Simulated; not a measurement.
# λ, α²F and ρ(T) of YZr in the Bh ordering, part 2 of 5

Wanted: the electron–phonon coupling λ, α²F(ω) and the phonon-limited resistivity of YZr in the Bh ordering, on meshes from cheap to dear.

DFT PBEsol, scalar-relativistic, plane waves, PAW.

So far. Step 2 (Relaxation): The largest force is now zero by symmetry and the largest stress component 0.0070 GPa. The relaxed cell has a = 3.357, c = 5.334 Å (conventional setting).

The structure was built from a prototype and need not be the compound's stable phase.

**3. Tight relaxation**

No force is left; the cell is relaxed once more with another smearing and tight thresholds.

Input file input.yaml:

```yaml
crystal:
  lattice:
    - [3.3573815524, 2.838e-06, 0.0]
    - [-1.678693234, 2.9075762956, 0.0]
    - [0.0, 0.0, 5.33373034]
  atoms:
    - { symbol: "Y", position: [0.3333333333, 0.6666666667, 0.25] }
    - { symbol: Zr, position: [0.6666666667, 0.3333333333, 0.75] }
kpoints:
  mp_grid: { grid: [12, 12, 6] }
hamiltonian:
  xc: pbesol
scf:
  occupations: { method: methfessel_paxton, width: 0.2 }
output:
  forces: true
  stress: true
  eigenvalues: true
  write_density: true
  write_potential: true
  elf: true
  volumetric_format: npy
relax:
  adjacent_minimum: "off"
  f_tol: 0.001
  max_steps: 60
  cell: { stress_tol: 0.01 }
```

Command:

```sh
$ dft run input.yaml --threads 4 --pin off --max-ram 8192MiB --backend cpu --events-out ev --progress --plain --runs-dir out
```

Numbers of over 12 decimals in the logs are rounded to 6 here.

The log of the run:

```text
[the first part of the log is left out]
  E_xc         = -332.042061
  E_vxc        = -388.358142  (∫ρ·V_xc dr)
  E_paw        = -5673.857280  (= ΣΔE_a)
  E_vpaw       = -136.710915  (= ΣTr[D̂ρ^β])
  E_aug_tail   = 0.000026  (compensation charges beyond the density's cutoff)
  E_ewald      = -1857.004706
  E_core_change = 0.314493  (= ΣΔE_core)
  E_smearing   = -0.006915  (= −TS)
  E_closure    = -0.000000  (closes the sum)
  Σ components = -7923.471925   (vs F -7923.471925, Δ=0.00e0)
[...]
--- Stress (GPa, compression-positive) ---
        0.000018       0.000000       0.000000
       -0.000000       0.000018       0.000000
        0.000000       0.000000      -0.000010
  P = ⅓ Tr σ = 0.0000 GPa (0.000 kbar)
--- Band table (eV; the first three rows and the last of 76) ---
[...]
--- Relaxed structure (4 steps of the walk, 4 accepted, 1 SCFs on fresh bases) ---
[...]
cell:  # Å, volume = 52.0632 Å³
    - [3.358368, 2.8388455397835457e-6, 0.0]
    - [-1.679187, 2.908431, 0.0]
    - [0.0, 0.0, 5.330196]
  atoms:
    - { symbol: Y, position: [0.333333, 0.666667, 0.25] }
    - { symbol: Zr, position: [0.666667, 0.333333, 0.750000] }
```

Elapsed: 8.3 s, on 4 threads of Arm Neoverse V1, shared host; peak memory 0.43 GiB; 30 s of CPU time.

Little changed from the start: no atom moved by 0.005 Å and no cell edge by 0.1 %.

This step gave:

- pressure: 8.57e-6 GPa

Valence density in the ac plane at fractional y = 0.333, with atoms of Zr within 0.2 Å of it. It is the smooth field of the valence electrons, not physical close to the nuclei.

Ten even steps from '_' (0.1 e/Å³) to '@' (4.1 e/Å³):
```
__________________________________
____________________........______
________________..::--====--..____
________________::==##%%%%**==..__
______________..==##@@@@@@@@**--..
______________::++@@@@%%%%@@%%==..
______________::**@@@@####@@%%==..
______________::++%%@@@@@@@@##--..
______________..--**%%@@@@%%++::__
________________..--++****==::..__
__________________..::::::::..____
__________________________________
__________________________________
__________________________________
__________________________________
__________________________________
__________________________________
__________________________________
____....__________________________
____......________________________
____......________________________
__________________________________
__________________________________
__________________________________
__________________________________
__________________________________
__________________________________
```
Columns run along a (3.4 Å), rows up along c (5.3 Å). Atoms in or near the plane, at fractional coordinates: Zr at (0.67, 0.75).

Electrostatic potential energy in the ac plane at fractional y = 0.333, with atoms of Zr within 0.2 Å of it. With pseudopotentials it is smooth inside the atoms' cores, unlike the true potential.

Values in eV, 22 rows by 14 columns, each cell a mean:
```
 12  13  14  14  13  11   9   7   4   3   3   5   8  10
 11  13  14  13  12   9   5  -2  -8 -12 -11  -5   2   7
  9  12  13  13  11   6  -3 -16 -30 -37 -34 -23  -9   2
  7  11  13  12   9   2 -13 -33 -51 -56 -54 -43 -23  -4
  5  10  12  12   8  -2 -21 -45 -58 -59 -59 -53 -33 -10
  5  10  12  12   8  -2 -21 -46 -58 -59 -59 -54 -34 -10
  6  11  13  12   9   1 -15 -36 -53 -58 -56 -46 -26  -6
  8  12  13  13  10   5  -5 -20 -35 -43 -40 -28 -12   1
 11  13  14  13  12   8   3  -4 -12 -17 -15  -8   0   6
 12  13  14  14  13  11   9   6   4   2   3   5   8  10
 13  13  13  13  13  12  11  10  10   9   9  10  11  12
 12  12  11  12  12  12  12  12  12  12  12  12  12  12
 10   9   9   9  10  11  12  13  13  14  13  13  12  12
  8   6   5   5   6   9  11  12  13  14  14  13  12  10
  5   1  -1   0   3   7   9  12  13  14  13  12  11   8
  3  -2  -5  -4   0   5   9  11  13  13  13  12  10   7
  3  -2  -5  -5   0   5   8  11  13  13  13  12  10   7
  4   1  -2  -1   2   6   9  11  13  13  13  12  11   8
  7   5   4   4   6   9  11  12  13  14  14  13  12  10
 10   9   8   8   9  10  12  13  13  14  14  13  12  11
 12  11  11  11  11  12  12  12  13  13  13  13  12  12
 13  13  13  13  13  12  12  11  10  10  10  11  11  12
```
Columns run along a (3.4 Å; values clipped at the 3rd and 97th percentile), rows up along c (5.3 Å). Atoms in or near the plane, at fractional coordinates: Zr at (0.67, 0.75).

ELF in the ac plane at fractional y = 0.333, with atoms of Zr within 0.2 Å of it. It is the smooth field of the valence electrons, not physical close to the nuclei.

Ten even steps from '_' (0.07) to '@' (0.81):
```
::--======--::......::::::::......
..--==++==::..__..--++****==::..__
..::====--..__..--##%%@@@@%%**::__
__..--==::....--##@@@@@@@@@@%%++::
....::--::....++@@@@%%**##@@@@%%==
....::--....::##@@@@++..::##@@@@++
....::::....::##@@@@==____**@@@@++
....::--::..::**@@@@##--==%%@@%%++
....----::....==%%@@@@@@@@@@@@##--
__::--==--..__::++%%@@@@@@@@##==..
..::==++==::..__::++##%%%%**==..__
::--==++==--......::--====::......
::--====----::::....::::::::....::
::::::::::::::::------====------::
............::::==++********++--::
____________..::--++######**++--..
__..........__..::++##%%##**==::..
..::------::....::==**####++--..__
..--++++==--......--++##**++::..__
::==****++==::....--++****==::....
::==++**++--::....--++****==::..__
..--======::......--**####++::..__
__..::::::......::==**####**--..__
____......__....--++##%%##**==::..
..________....::==++**####**++--::
::........::::----==++++++====--::
::----------::::::::::----::::::::
```
Columns run along a (3.4 Å), rows up along c (5.3 Å). Atoms in or near the plane, at fractional coordinates: Zr at (0.67, 0.75).

The largest force is now zero by symmetry and the largest stress component 1.8e-5 GPa, small enough for phonons.

**4. Phonons: q 2×2×1, k 6×6×3**

Before any scattering is computed, the phonons show whether the structure is a minimum.

Input file input.yaml:

```yaml
crystal:
  lattice:
    - [3.3583682355, 2.8388e-06, 0.0]
    - [-1.6791865762, 2.9084307877, 0.0]
    - [0.0, 0.0, 5.3301963696]
  atoms:
    - { symbol: "Y", position: [0.3333333333, 0.6666666667, 0.25] }
    - { symbol: Zr, position: [0.6666666667, 0.3333333333, 0.75] }
kpoints:
  mp_grid: { grid: [6, 6, 3] }
hamiltonian:
  xc: pbesol
scf:
  occupations: { method: methfessel_paxton, width: 0.2 }
output:
  eigenvalues: true
phonons:
  method: dfpt
  qmesh: [2, 2, 1]
  temperatures: { t_max: 1000, t_step: 50 }
  qpath:
    path:
      - [[0.0, 0.0, 0.0], [0.5, 0.0, 0.0], [0.33333333, 0.33333333, 0.0], [0.0, 0.0, 0.0], [0.0, 0.0, 0.5], [0.5, 0.0, 0.5], [0.33333333, 0.33333333, 0.5], [0.0, 0.0, 0.5]]
      - [[0.5, 0.0, 0.5], [0.5, 0.0, 0.0]]
      - [[0.33333333, 0.33333333, 0.5], [0.33333333, 0.33333333, 0.0]]
    npoints: 10
```

The log of the run:

```text
[...]
Crystal: 2 atoms, lattice volume = 52.063 Å³
Basis set: ecut = 420 eV, 1013 PW (Γ), exchange–correlation on 48×48×72 points (8 copies of the dense FFT grid, shifted against one another)
Bands: 16, of which v1, the nominal top of the filled ones, is band 12 counted from 1 (11 counted from 0)
Symmetry: 12 space group operations
k-points: 14 of 108 (time reversal used)
[...]
SCF iter   1: F=—  HF=-7923.492232 eV  |F-HF|=—  |Δ(HF+E_count)|=         —  Δρ=3.31e-3  dr2=2.93e-3  ethr=1.77e-3  ⟨swp⟩=4.9  Hψ=934  notcnv=0
[...]
SCF iter   9: F=-7923.491182 eV  HF=-7923.491182 eV  |F-HF|=2.73e-12  |Δ(HF+E_count)|=  1.18e-11  S|Δr|=    0.00e0  Δρ=7.12e-8  dr2=2.35e-12  ethr=1.00e-12  ⟨swp⟩=5.2  Hψ=973  notcnv=0
SCF 1 converged in 9 iterations: F = -7923.491182 eV  dr2 = 2.35e-12
[...]
phonons: the bands overlap, so this run is a metal and interpolates without the dipole-dipole term. If the crystal is really an insulator or semiconductor, its LO-TO splitting is missing
NSCF: frozen V_eff on 14 k-points
[...]
DFPT response loops at q = (0, 0, 0) (fractional): preconditioner auto → Kerker (q_TF=auto, 2.381 Å⁻¹) (partly filled bands, converged f_vac=0.000); β = 1.00, the filter's whole step (`scf.mixing.beta` (0.50) is not read by the response loops under this deck's `scf.mixing.preconditioner`; to damp them name `kerker` or `kerker_dos`, under which they read `scf.mixing.beta`, and type it under 1.00, their step now; both keys bind the ground state too); Broyden in place of MSR1
[...]
SCF converged after 9 iterations
Stability not checked: this state was not tested for a lower state beside it, because cold or Methfessel-Paxton smearing, or corrected tetrahedra, fill the levels in a way that the test cannot read (fill_not_monotonic; see scf.lower_state_search)
Free energy (F): -7923.491182 eV
[...]
Internal energy: -7923.478093 eV  (E = F + TS)
E sigma→0 (E₀):  -7923.487910 eV
Entropy (-TS):   -0.013090 eV (-6.545 meV/atom)
Fermi energy:    12.034189 eV
[...]
--- Band table (eV; the first three rows and the last of 14) ---
  k-point 0: bands = [... 8 lower, 6.9362, 9.6350, 13.2214, 13.2214, 13.4098, 13.7136, 14.5017, 14.5017]
  k-point 1: bands = [... 8 lower, 7.7544, 9.2982, 12.4619, 13.0729, 13.0729, 13.2767, 13.7857, 13.7857]
  k-point 2: bands = [... 8 lower, 7.6309, 10.2328, 12.3834, 12.3982, 13.6759, 13.8356, 14.0449, 14.1286]
  k-point 13: bands = [... 8 lower, 11.0194, 11.1790, 11.1972, 11.4111, 12.2495, 12.8657, 14.3761, 15.4377]
--- Phonons (Γ-DFPT): 4 representative perturbations + reference (Σ response iterations 12) ---
  ASR residual: 6.726e-5 → 0.000e0 eV/Å²; symmetrization residual: 1.265e-5 eV/Å²
  ASR residual per site (eV/Å²): 5.85e-5 6.73e-5
  Γ frequencies (cm⁻¹): 0.00 0.00 0.00 54.90 54.90 125.55
--- Phonons (arbitrary-q DFPT): 2 irreducible q on the 2×2×1 mesh ---
  q = [0.0000, 0.0000, 0.0000] (star 1, of the zone-centre solve; hermiticity 9.70e-6, symmetrization 3.33e-7): -0.00 -0.00 0.00 54.90 54.90 125.55
  q = [0.0000, -0.5000, 0.0000] (star 3, 6 solved perturbations in 212 linear systems a pass and spin channel, the states on 40 of 108 k-point pairs; hermiticity 5.13e-5, symmetrization 1.21e-5): 72.33 78.30 100.74 138.21 142.17 174.26
  sum rule: each row above includes the acoustic sum rule's correction from the zone centre's row sums; it moved no ω² by more than (0.45 cm⁻¹)²
  mesh force constants: q→R imaginary residual 1.20e-17; ASR residual 6.726e-5 → 0.000e0 eV/Å²; symmetrization residual 2.665e-15 eV/Å²
  interpolated dispersion: 93 rows × 6 modes
  density of states and harmonic sums: on the 22×22×12 q-mesh, interpolated from the force constants of a 2×2×1 supercell (no non-analytic term)
  largest difference from the sums on the solved wave vectors: F 1.47e-1 eV, S 2.12e-4 and C_V 6.46e-5 eV/K
  zero-point energy: 0.039411 eV/cell   skipped modes (ω ≤ 0): 3   left out of the sums: 8.61e-5 of the cell's modes: C_V's classical limit lies that fraction below 3 k_B per atom; for a crystal, a wire or a layer, F and S can be off by more, and a phonons.interpolated_qmesh denser along its periods is the remedy for the sampling
```

Run time: 7.8 s. Hardware: 4 threads; peak memory 0.49 GiB; 28 s of CPU time.

In the SCF lines HF is the Harris–Foulkes energy and dr2 the Hartree energy of the density residual, in eV; the loop may stop once dr2 is under the threshold and the program's other checks hold. Hψ counts applications of the Hamiltonian.

Numbers from this step:

```yaml
zero_point_energy: 0.03941 eV/cell
share_of_imaginary_modes_in_the_plain_interpolation_between_solved_wavevectors: 0
highest_frequency_solved_or_plainly_interpolated: 174.3 cm⁻¹
debye_temperature_second_moment: 206 K
```

Solved on the 2×2×1 mesh alone; all other wavevectors are interpolated, and an axis with one point has no dispersion of its own. Phonon branches along the path, in cm⁻¹:

```csv
point,branch 1,branch 2,branch 3,branch 4,branch 5,branch 6
Γ,0,0,0,55,55,126
halfway,48,53,73,109,128,133
M,72,78,101,138,142,174
halfway,84,93,107,133,146,171
K,99,103,114,125,156,163
halfway,57,66,84,115,134,139
Γ,0,0,0,55,55,126
halfway,21,21,48,51,51,116
A,39,39,39,39,88,89
halfway,76,85,86,94,106,126
L,98,101,114,116,121,174
halfway,98,106,116,123,130,170
H,99,114,114,125,156,156
halfway,84,93,95,99,110,136
A,39,39,39,39,88,89
jump to L,98,101,114,116,121,174
halfway,83,90,101,132,135,174
M,72,78,101,138,142,174
jump to H,99,114,114,125,156,156
halfway,99,108,114,125,156,160
K,99,103,114,125,156,163
```

The phonon branches as a text plot (rows in cm⁻¹):

```
    171 |       ****                      ****           ****
    163 |      *    *****                *    * **             **
    156 |     *      *   *              *      *             ****
    149 |          ** **                      * * *
    142 |    *  ***                    *                   **
    134 |   **** ***    ***                  *   * *      **
    127 |***  *     **** * *****      *     *****        *   ****
    120 |    *            *              ****    *  *
    113 |   *      *****        *      *************         ****
    105 |         *  *  *        *    * *  ***   ** *          **
     98 |   *  *** ***** ***      *  * ************* *   ********
     91 |  *  *   **   **          **** *         *********
     84 |  * *    *        *      *  ***           **     **
     76 | *    ***      **  *         *             *      **
     69 | *   ***        ** *    *  *                **     *
     62 |*  ***              *       *               *
     54 |    *            **  **    **                *
     47 |  *              *     ** **                  *
     40 |   *              **     **                   **
     33 | **               *      *
     25 |                   *    *
     18 |**                  * **
     11 |*                   * *
      4 |                     *
         Γ      M    K        Γ   A       L    H       A|L M|H  K
```

Among the solved wavevectors the lowest mode, translations apart, is 54.9 cm⁻¹, so these are real on this k mesh.

[end of part 2 of 5]

[Logs are printed without paths, hosts, clocks, repeated set-up lines and the standing remarks that a program may print on its own settings, such as how far it seeks lower states.]

[Hosts, paths, dates, database ids (printed as entryN), source tags and the programs' standing remarks are cut or masked in the printed files.]
